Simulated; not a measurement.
**Meshes and cutoff for the phonons of CsAgMoO4 (built on the sites of a database entry of CsLiMoO4)**

Aim: how dense must the meshes and how high the cutoff be for the phonons of CsAgMoO4 (built on the sites of a database entry of CsLiMoO4)?

Main program and level: unnamed code; DFT PBEsol, scalar-relativistic, plane waves, PAW.

The structure was built from a prototype and need not be the compound's stable phase.

## 1. Starting point

Symmetry: F-43m, No. 216, cubic system. The conventional cell has a = 9.130 Å, b = 9.130 Å, c = 9.130 Å, α = 90.00°, β = 90.00°, γ = 90.00°. Cs has 12 O at 3.83 Å nearest. Nearest to Ag lie 4 O at 2.19 Å. Mo has 4 O at 1.77 Å nearest. Nearest to O lie 1 Mo at 1.77 Å and 1 Ag at 2.19 Å and 3 Cs at 3.83 Å. Farther neighbours and most contacts between anions are not listed.

## 2. Tight relaxation

Phonons need a cell at rest on their own settings, so the relaxation is repeated with tight tolerances on forces and stress on the k mesh and occupations of the first response run.

input.yaml

```yaml
crystal:
  lattice:
    - [0.0, 4.5651414399, 4.5651414399]
    - [4.5651414399, 0.0, 4.5651414399]
    - [4.5651414399, 4.5651414399, 0.0]
  atoms:
    - { symbol: Cs, position: [0.75, 0.75, 0.75] }
    - { symbol: Ag, position: [0.5, 0.5, 0.5] }
    - { symbol: Mo, position: [0.25, 0.25, 0.25] }
    - { symbol: O, position: [0.9147950655, 0.3617349782, 0.3617349782] }
    - { symbol: O, position: [0.3617349782, 0.3617349782, 0.9147950655] }
    - { symbol: O, position: [0.3617349782, 0.9147950655, 0.3617349782] }
    - { symbol: O, position: [0.3617349782, 0.3617349782, 0.3617349782] }
kpoints:
  mp_grid: { grid: [4, 4, 4] }
hamiltonian:
  xc: pbesol
scf:
  occupations: { method: fixed }
output:
  forces: true
  stress: true
  eigenvalues: true
relax:
  adjacent_minimum: "off"
  f_tol: 0.001
  max_steps: 60
  cell: { stress_tol: 0.01 }
```

The run is started by

```bash
> dft run input.yaml --threads 8 --pin off --max-ram 14336MiB --backend cpu --events-out ev --progress --plain --runs-dir out
```

Numbers of over 12 decimals in the logs are rounded to 6 here.

What it wrote:

```text
Engine: dft, x86_64-unknown-linux-gnu
Pseudopotentials: kind: paw
Pseudopotential: Cs, paw, valence charge 9, recommended cutoff 420 eV (normal), Cs.paw
Pseudopotential: Ag, paw, valence charge 19, recommended cutoff 420 eV (normal), Ag.paw
Pseudopotential: Mo, paw, valence charge 14, recommended cutoff 420 eV (normal), Mo.paw
[...]
- [0, 4.565837, 4.565837]
    - [4.565837, 0, 4.565837]
    - [4.565837, 4.565837, 0]
  atoms:
    - { symbol: Cs, position: [0.75, 0.75, 0.75] }
    - { symbol: Ag, position: [0.500000, 0.500000, 0.500000] }
    - { symbol: Mo, position: [0.25, 0.25, 0.25] }
    - { symbol: O, position: [0.914822, 0.361726, 0.361726] }
    - { symbol: O, position: [0.361726, 0.361726, 0.914822] }
    - { symbol: O, position: [0.361726, 0.914822, 0.361726] }
    - { symbol: O, position: [0.361726, 0.361726, 0.361726] }
[key lines of the parts left out:]
SCF converged after 8 iterations
Free energy (F): -20249.771373 eV
Fermi energy:    2.921324 eV
P = ⅓ Tr σ = 0.0091 GPa (0.091 kbar)
```

Wall time 1.6 s (8 threads of Intel Xeon 6975P-C (Granite Rapids), shared host); peak memory 0.7 GiB.

Little changed from the start: no atom moved by 0.005 Å and no cell edge by 0.1 %.

This step gave:

- pressure: 0.009123 GPa
- gap on the k-mesh: 2.875 eV
- volume per atom: 27.20 Å³
- direct gap on mesh: 3.492 eV

The largest force component left is 0.66 meV/Å and the pressure is 0.009 GPa, within the tolerances set. The cell now holds 27.20 Å³/atom.

## 3. Response at finite wavevector

Stability and thermal properties need the whole zone. Linear response on a 2×2×2 q mesh gives force constants as far as a supercell of that size would, and the tensors from the zone-centre run are typed in so that the long-range dipole term is interpolated apart.

input.yaml

```yaml
crystal:
  lattice:
    - [0.0, 4.5658374057, 4.5658374057]
    - [4.5658374057, 0.0, 4.5658374057]
    - [4.5658374057, 4.5658374057, 0.0]
  atoms:
    - { symbol: Cs, position: [0.75, 0.75, 0.75] }
    - { symbol: Ag, position: [0.5, 0.5, 0.5] }
    - { symbol: Mo, position: [0.25, 0.25, 0.25] }
    - { symbol: O, position: [0.9148221723, 0.3617259426, 0.3617259426] }
    - { symbol: O, position: [0.3617259426, 0.3617259426, 0.9148221723] }
    - { symbol: O, position: [0.3617259426, 0.9148221723, 0.3617259426] }
    - { symbol: O, position: [0.3617259426, 0.3617259426, 0.3617259426] }
kpoints:
  mp_grid: { grid: [4, 4, 4] }
hamiltonian:
  xc: pbesol
scf:
  occupations: { method: fixed }
output:
  eigenvalues: true
phonons:
  method: dfpt
  qmesh: [2, 2, 2]
  temperatures: { t_max: 1000, t_step: 50 }
  qpath:
    path:
      - [[0.0, 0.0, 0.0], [-0.5, -0.5, 0.0], [-0.375, -0.375, 0.25]]
      - [[-0.375, 0.0, 0.375], [0.0, 0.0, 0.0], [0.0, 0.0, 0.5], [-0.5, -0.25, 0.25], [-0.5, -0.5, 0.0]]
    npoints: 10
  non_analytic_term:
    high_frequency_dielectric_tensor: [[2.9373, 0.0, 0.0], [0.0, 2.9373, 0.0], [0.0, 0.0, 2.9373]]
    born_effective_charges:
      - { species: Cs, tensor: [[1.3153, 0.0, 0.0], [0.0, 1.3153, 0.0], [0.0, 0.0, 1.3153]] }
      - { species: Ag, tensor: [[1.1586, 0.0, 0.0], [0.0, 1.1586, 0.0], [0.0, 0.0, 1.1586]] }
      - { species: Mo, tensor: [[3.5619, 0.0, 0.0], [0.0, 3.5619, 0.0], [0.0, 0.0, 3.5619]] }
      - { species: O, tensor: [[-1.5089, 0.9646, 0.9646], [0.9646, -1.5089, -0.9646], [0.9646, -0.9646, -1.5089]] }
      - { species: O, tensor: [[-1.5089, -0.9646, 0.9646], [-0.9646, -1.5089, 0.9646], [0.9646, 0.9646, -1.5089]] }
      - { species: O, tensor: [[-1.5089, 0.9646, -0.9646], [0.9646, -1.5089, 0.9646], [-0.9646, 0.9646, -1.5089]] }
      - { species: O, tensor: [[-1.5089, -0.9646, -0.9646], [-0.9646, -1.5089, -0.9646], [-0.9646, -0.9646, -1.5089]] }
    source: "zone-centre run at this cell"
```

What it wrote:

```text
Warning: phonons: the dynamical matrix that this run interpolates holds no multipole term above the dipole-dipole one, and a site of this crystal is no centre of inversion, so its interpolated transverse optical and acoustic branches and sound speeds can stay off near Gamma, and the density of states and the thermodynamics with them. What a run solves at a wave vector of phonons.qpoints, Gamma apart, where the deck admits one, is free of this, and under fd what a larger phonons.supercell samples
[...]
Crystal: 7 atoms, lattice volume = 190.367 Å³
Basis set: ecut = 420 eV, 3719 PW (Γ), exchange–correlation on 90×90×90 points (8 copies of the dense FFT grid, shifted against one another)
Bands: 40, of which v1, the nominal top of the filled ones, is band 33 counted from 1 (32 counted from 0)
Symmetry: 24 space group operations
k-points: 8 of 64 (time reversal used)
[...]
SCF iter   1: F=—  HF=-20249.804439 eV  |F-HF|=—  |Δ(HF+E_count)|=         —  Δρ=9.64e-3  dr2=1.91e-1  ethr=1.77e-3  ⟨swp⟩=4.9  Hψ=1155  notcnv=0  defer=37
[...]
SCF iter  11: F=-20249.771373 eV  HF=-20249.771373 eV  |F-HF|=0.00e0  |Δ(HF+E_count)|=  5.09e-11  Δρ=3.25e-8  dr2=3.66e-12  ethr=1.00e-12  ⟨swp⟩=13.0  Hψ=1739  notcnv=0
SCF 1 converged in 11 iterations: F = -20249.771373 eV  dr2 = 3.66e-12
[...]
NSCF: frozen V_eff on 8 k-points
[...]
DFPT response loops at q = (0, 0, 0) (fractional): preconditioner auto → none (the input reference at scf.mixing.eps_inf says where Resta's filter doesn't serve); β = 0.50; Broyden in place of MSR1
[...]
SCF converged after 11 iterations
Free energy (F): -20249.771373 eV
[...]
Internal energy: -20249.771373 eV  (E = F + TS)
E sigma→0 (E₀):  -20249.771373 eV
Fermi energy:    2.921324 eV
[...]
--- Band table (eV; the first three rows and the last of 8) ---
  k-point 0: bands = [... 29 lower, 1.5935, 2.1264, 2.1264, 2.1264, 5.7959, 6.7252, 6.7252, 8.5739, ... 3 higher]
  k-point 1: bands = [... 29 lower, 1.8104, 2.4805, 2.4805, 2.5308, 6.2178, 6.6963, 6.6963, 7.9408, ... 3 higher]
  k-point 2: bands = [... 29 lower, 1.8346, 2.7623, 2.7623, 2.9186, 6.6680, 6.6680, 6.7188, 7.6435, ... 3 higher]
  k-point 7: bands = [... 29 lower, 2.4631, 2.6897, 2.8836, 2.9213, 6.4592, 6.6987, 6.9518, 7.7972, ... 3 higher]
--- Phonons (Γ-DFPT): 4 representative perturbations + reference (Σ response iterations 15) ---
  ASR residual: 2.429e-5 → 0.000e0 eV/Å²; symmetrization residual: 3.056e-6 eV/Å²
  ASR residual per site (eV/Å²): 1.63e-6 3.81e-6 6.54e-6 2.43e-5 2.43e-5 2.43e-5 2.43e-5
  Γ frequencies (cm⁻¹): -102.01 -102.01 -102.01 -28.04 -28.04 -28.04 0.00 0.00 0.00 116.51 116.51 116.51 268.34 268.34 312.46 312.46 312.46 849.49 849.49 849.49 921.44
--- Phonons (arbitrary-q DFPT): 3 irreducible q on the 2×2×2 mesh ---
  q = [0.0000, 0.0000, 0.0000] (star 1, of the zone-centre solve; hermiticity 1.05e-7, symmetrization 9.47e-14): -102.01 -102.01 -102.01 -28.04 -28.04 -28.04 -0.00 0.00 0.00 116.51 116.51 116.51 268.34 268.34 312.46 312.46 312.46 849.49 849.49 849.49 921.44
  q = [0.0000, 0.0000, -0.5000] (star 4, 6 solved perturbations in 156 linear systems a pass and spin channel, the states on 36 of 64 k-point pairs; hermiticity 1.36e-7, symmetrization 7.84e-13): -102.38 -88.65 -88.65 -28.43 -28.43 -22.71 -22.71 4.52 72.73 130.93 130.93 138.09 266.60 266.60 304.42 304.42 311.90 849.96 849.96 910.04 918.92
[...]
sum rule: each row above includes the acoustic sum rule's correction from the zone centre's row sums; it moved no ω² by more than (0.67 cm⁻¹)²
  mesh force constants: q→R imaginary residual 1.15e-17; ASR residual 2.429e-5 → 0.000e0 eV/Å²; symmetrization residual 2.309e-14 eV/Å²
  interpolated dispersion: 63 rows × 21 modes
  density of states and harmonic sums: on the 12×12×12 q-mesh, interpolated from the force constants of a 2×2×2 supercell (with the dipole–dipole term of supplied tensors)
  largest difference from the sums on the solved wave vectors: F 1.16e-1 eV, S 1.64e-4 and C_V 4.72e-5 eV/K
  zero-point energy: 0.340081 eV/cell   skipped modes (ω ≤ 0): 457, of them read as no rigid motion or as one in doubt: 454 (6.324e0 modes/cell left out, lowest -102.38 cm⁻¹)   left out of the sums: 3.01e-1 of the cell's modes: C_V's classical limit lies that fraction below 3 k_B per atom; for a crystal, a wire or a layer, F and S can be off by more, and a phonons.interpolated_qmesh denser along its periods is the remedy for the sampling
```

Run time: 35 s. Hardware: 8 threads; peak memory 1.5 GiB.

This step gave:

- sum-rule residual before enforcement: 2.43e-5 eV/Å²
- lowest frequency on the path: -102.4 cm⁻¹
- point group: -43m
- highest frequency on the path or at a solved wavevector: 921.4 cm⁻¹
- highest optical mode at the zone centre (no LO-TO term): 921.4 cm⁻¹
- lowest optical zone-centre mode: -102.0 cm⁻¹
- lowest mode on the q mesh (acoustic modes at Γ apart): -102.4 cm⁻¹

Frequencies (cm⁻¹) solved at each irreducible wavevector; negative means imaginary. Frequencies by wavevector, by row:

| q in reciprocal lattice units | star | mode 1 | mode 2 | mode 3 | mode 4 | mode 19 | mode 20 | mode 21 |
| --- | --- | --- | --- | --- | --- | --- | --- | --- |
| 0 0 0 | 1 | -102 | -102 | -102 | -28 | 849.5 | 849.5 | 921.4 |
| 0 0 -0.5 | 4 | -102.4 | -88.7 | -88.7 | -28.4 | 850 | 910 | 918.9 |
| 0 -0.5 -0.5 | 3 | -93.6 | -93.6 | -85.9 | -43.1 | 850.7 | 912.4 | 916.1 |

Interpolated from a 2×2×2 q mesh, with the LO-TO term (at Γ the limit along the path; where Γ stands inside the path, tables give the limit on arrival). Phonon branches along the path, in cm⁻¹:

```csv
point,branch 1,branch 2,branch 3,branch 4,branch 18,branch 19,branch 20,branch 21
Γ,-102,-102,-102,-28,850,850,906,921
halfway,-98,-98,-93,-38,850,850,908,921
X,-94,-94,-86,-43,851,851,912,916
halfway,-94,-92,-87,-42,851,852,912,915
U,-95,-89,-89,-39,850,854,911,914
jump to K,-95,-89,-89,-39,850,854,911,914
halfway,-99,-98,-91,-37,850,852,907,920
Γ,-102,-102,-102,-28,850,850,906,921
halfway,-102,-96,-96,-29,850,850,907,921
L,-102,-89,-89,-28,850,850,910,919
halfway,-98,-90,-88,-37,850,853,910,916
W,-91,-91,-90,-40,852,853,912,913
halfway,-93,-92,-87,-42,851,852,912,915
X,-94,-94,-86,-43,851,851,912,916
```

Symmetry leaves 3 wavevectors to solve. The lowest mode among them, the acoustic zeros apart, lies at q = (0, 0, -0.5) and is imaginary, 102.4i cm⁻¹, so the energy falls along it.

## 4. Another k mesh, k-mesh 2×2×2

The k mesh is changed to 2×2×2 on a small fixed q mesh, to find the coarsest that serves.

input.yaml, the sections that differ from step 3:

```yaml
kpoints:
  mp_grid: { grid: [2, 2, 2] }
phonons:
  method: dfpt
  dielectric: true
  rigid_motions: translations
  qmesh: [2, 2, 2]
  temperatures: { t_max: 1000, t_step: 50 }
  qpath:
    path:
      - [[0.0, 0.0, 0.0], [-0.5, -0.5, 0.0], [-0.375, -0.375, 0.25]]
      - [[-0.375, 0.0, 0.375], [0.0, 0.0, 0.0], [0.0, 0.0, 0.5], [-0.5, -0.25, 0.25], [-0.5, -0.5, 0.0]]
    npoints: 10
# crystal, hamiltonian, scf, output: as in step 3
```

What it wrote:

```text
[...]
Crystal: 7 atoms, lattice volume = 190.367 Å³
Basis set: ecut = 420 eV, 3719 PW (Γ), exchange–correlation on 90×90×90 points (8 copies of the dense FFT grid, shifted against one another)
Bands: 40, of which v1, the nominal top of the filled ones, is band 33 counted from 1 (32 counted from 0)
Symmetry: 24 space group operations
k-points: 6 of 8 (irreducible under 2 space group operations)
[...]
SCF iter   1: F=—  HF=-20249.788895 eV  |F-HF|=—  |Δ(HF+E_count)|=         —  Δρ=9.41e-3  dr2=1.80e-1  ethr=1.77e-3  ⟨swp⟩=4.5  Hψ=863  notcnv=0  defer=29
[...]
SCF iter  10: F=-20249.757678 eV  HF=-20249.757678 eV  |F-HF|=3.64e-12  |Δ(HF+E_count)|=  7.28e-10  Δρ=1.50e-7  dr2=4.70e-11  ethr=1.00e-12  ⟨swp⟩=13.3  Hψ=1430  notcnv=0
SCF 1 converged in 10 iterations: F = -20249.757678 eV  dr2 = 4.70e-11
[...]
DFPT response loops at Γ: preconditioner auto → none (the input reference at scf.mixing.eps_inf says where Resta's filter doesn't serve); β = 0.50; Broyden in place of MSR1
── the response to a field inside a basis, on 2×2×2 k-points: an SCF that follows is theirs, and a resumed run solves both again ──
Bands: 34, of which v1, the nominal top of the filled ones, is band 33 counted from 1 (32 counted from 0)
k-points: 2 of 8 (irreducible under 6 space group operations, time reversal used)
[...]
Eigensolver: Dense (2 Hₖ)
SCF iter   1: F=—  HF=-20249.700160 eV  |F-HF|=—  |Δ(HF+E_count)|=         —  Δρ=3.23e-4  dr2=1.49e-4  ethr=1.00e-1
[...]
SCF iter   6: F=-20249.700161 eV  HF=-20249.700161 eV  |F-HF|=7.81e-9  |Δ(HF+E_count)|=   2.07e-8  Δρ=2.67e-6  dr2=1.90e-8  ethr=1.54e-10
SCF 1 converged in 6 iterations: F = -20249.700161 eV  dr2 = 1.90e-8
[...]
WARN: field response: ε∞ stands inside a basis, on 2×2×2 points; the force constants stand on the 2×2×2 k-mesh, whose period is 12.06 times the interband length at k = (0.0000, 0.0000, -0.5000), direct gap 3.740 eV, under 14: take them and everything formed from them as unconverged, and compare with a denser kpoints.mp_grid
[...]
SCF converged after 10 iterations
Free energy (F): -20249.757678 eV
[...]
Internal energy: -20249.757678 eV  (E = F + TS)
E sigma→0 (E₀):  -20249.757678 eV
Fermi energy:    2.924875 eV
[...]
--- Band table (eV; the first three rows and the last of 6) ---
  k-point 0: bands = [... 29 lower, 1.5936, 2.1335, 2.1335, 2.1335, 5.7960, 6.7224, 6.7224, 8.5723, ... 3 higher]
  k-point 1: bands = [... 29 lower, 1.8416, 2.7678, 2.7678, 2.9249, 6.6649, 6.6649, 6.7185, 7.6431, ... 3 higher]
  k-point 2: bands = [... 29 lower, 2.5554, 2.5730, 2.9169, 2.9169, 6.4007, 6.7228, 6.9275, 7.8696, ... 3 higher]
  k-point 5: bands = [... 29 lower, 1.8416, 2.7678, 2.7678, 2.9249, 6.6649, 6.6649, 6.7185, 7.6431, ... 3 higher]
[...]
k mesh reduced under 2 symmetry operations, with k and −k counted as one. Each operation leaves every solved perturbation unchanged. A smaller set is not considered because the run solves the response to a homogeneous field
  ASR residual: 1.203e-4 → 0.000e0 eV/Å²; symmetrization residual: 3.873e-6 eV/Å²
  ASR residual per site (eV/Å²): 7.58e-6 1.20e-4 2.58e-5 4.56e-5 4.56e-5 4.56e-5 4.56e-5
[...]
ε∞ (high-frequency dielectric tensor):
        2.940024     0.000000     0.000000
        0.000000     2.940024    -0.000000
        0.000000    -0.000000     2.940024
  softest optical mode at Γ: -103.35 cm⁻¹; the repairs (sum rule, projections) moved no ω² at Γ by more than (1.51 cm⁻¹)²
  Born effective charges Z* (e; rows j = field, columns β = displacement):
    site 0:
         1.31550    0.00000    0.00000
         0.00000    1.31550   -0.00000
         0.00000    0.00000    1.31550
    site 1:
         1.15767    0.00000    0.00000
         0.00000    1.15767   -0.00000
         0.00000    0.00000    1.15767
    site 2:
         3.56043    0.00000    0.00000
         0.00000    3.56043   -0.00000
         0.00000    0.00000    3.56043
    site 3:
        -1.50840    0.96437    0.96437
         0.96437   -1.50840   -0.96437
         0.96437   -0.96437   -1.50840
    site 4:
        -1.50840   -0.96437    0.96437
        -0.96437   -1.50840    0.96437
         0.96437    0.96437   -1.50840
    site 5:
        -1.50840    0.96437   -0.96437
         0.96437   -1.50840    0.96437
        -0.96437    0.96437   -1.50840
    site 6:
        -1.50840   -0.96437   -0.96437
        -0.96437   -1.50840   -0.96437
        -0.96437   -0.96437   -1.50840
  Z* charge neutrality: 1.350e-3 e pre-enforcement
  solved inside a basis spanned on kpoints, on 2×2×2 k-points, its susceptibility summed on 6×6×6: ε∞ is read to err by 8.1e-3, Z* by 2.1e-2 e (field_mesh: kpoints solves on kpoints); Z* is corrected for what the basis lacks
  optical modes at Γ without the LO–TO term, one row a degenerate level:
      ω (cm⁻¹)  modes    IR ((D/Å)²/amu)
       -103.35      3             0.0000
        -28.30      3             1.7566
        112.29      3             2.6631
        262.76      2             0.0000
        308.25      3             0.2888
        849.91      3            77.7544
        923.69      1             0.0000
  optical modes at Γ + LO–TO along q̂ = [1.0000, 0.0000, 0.0000]:
      ω (cm⁻¹)  modes    IR ((D/Å)²/amu)
       -103.35      3             0.0000
        -28.30      2             1.1711
         27.64      1             0.2803
        112.29      2             1.7754
        126.31      1             0.8451
        262.76      2             0.0000
        308.25      2             0.1925
        308.79      1             0.0805
        849.91      2            51.8363
[...]
optical modes at Γ + LO–TO along q̂ = [0.0000, 1.0000, 0.0000]:
      ω (cm⁻¹)  modes    IR ((D/Å)²/amu)
[...]
923.69      1             0.0000
  optical modes at Γ + LO–TO along q̂ = [0.0000, 0.0000, 1.0000]:
      ω (cm⁻¹)  modes    IR ((D/Å)²/amu)
       -103.35      3             0.0000
        -28.30      2             1.1711
         27.64      1             0.2803
        112.29      2             1.7754
        126.31      1             0.8451
        262.76      2             0.0000
        308.25      2             0.1925
        308.79      1             0.0805
        849.91      2            51.8363
        906.56      1            26.2818
        923.69      1             0.0000
--- Phonons (arbitrary-q DFPT): 3 irreducible q on the 2×2×2 mesh ---
[...]
interpolated dispersion: 63 rows × 21 modes
[...]
```

Run time: 16 s. Hardware: 8 threads; peak memory 1.8 GiB; 96 s of CPU time.

The run finished; it serves as a test, and its numbers are not taken as the result.

## 5. Another k mesh

The k mesh is changed to 4×4×4 on a small fixed q mesh, to find the coarsest that serves.

Changes to input.yaml since step 4:

```diff
@@ -14,3 +14,3 @@
 kpoints:
-  mp_grid: { grid: [2, 2, 2] }
+  mp_grid: { grid: [4, 4, 4] }
 hamiltonian:
```

What it wrote:

```text
[...]
Crystal: 7 atoms, lattice volume = 190.367 Å³
Basis set: ecut = 420 eV, 3719 PW (Γ), exchange–correlation on 90×90×90 points (8 copies of the dense FFT grid, shifted against one another)
Bands: 40, of which v1, the nominal top of the filled ones, is band 33 counted from 1 (32 counted from 0)
Symmetry: 24 space group operations
[...]
ω (cm⁻¹)  modes    IR ((D/Å)²/amu)
[...]
optical modes at Γ + LO–TO along q̂ = [0.0000, 0.0000, 1.0000]:
      ω (cm⁻¹)  modes    IR ((D/Å)²/amu)
[...]
313.05      1             0.0881
        849.49      2            51.8821
        906.27      1            26.3048
        921.44      1             0.0000
--- Phonons (arbitrary-q DFPT): 3 irreducible q on the 2×2×2 mesh ---
[...]
interpolated dispersion: 63 rows × 21 modes
[...]
[key lines of the parts left out:]
SCF converged after 10 iterations
Free energy (F): -20249.771373 eV
Fermi energy:    2.921327 eV
```

The job ended after 40 s (8 threads; peak memory 1.5 GiB).

The highest optical mode at the zone centre (no LO-TO term) is 921.4 cm⁻¹, +0.0 cm⁻¹ against the base run.

(Part 1 of 3 ends here.)

[Logs are printed without paths, hosts, clocks, repeated set-up lines and the standing remarks that a program may print on its own settings, such as how far it seeks lower states.]

[Hosts, paths, dates, database ids (printed as entryN), source tags and the programs' standing remarks are cut or masked in the printed files.]
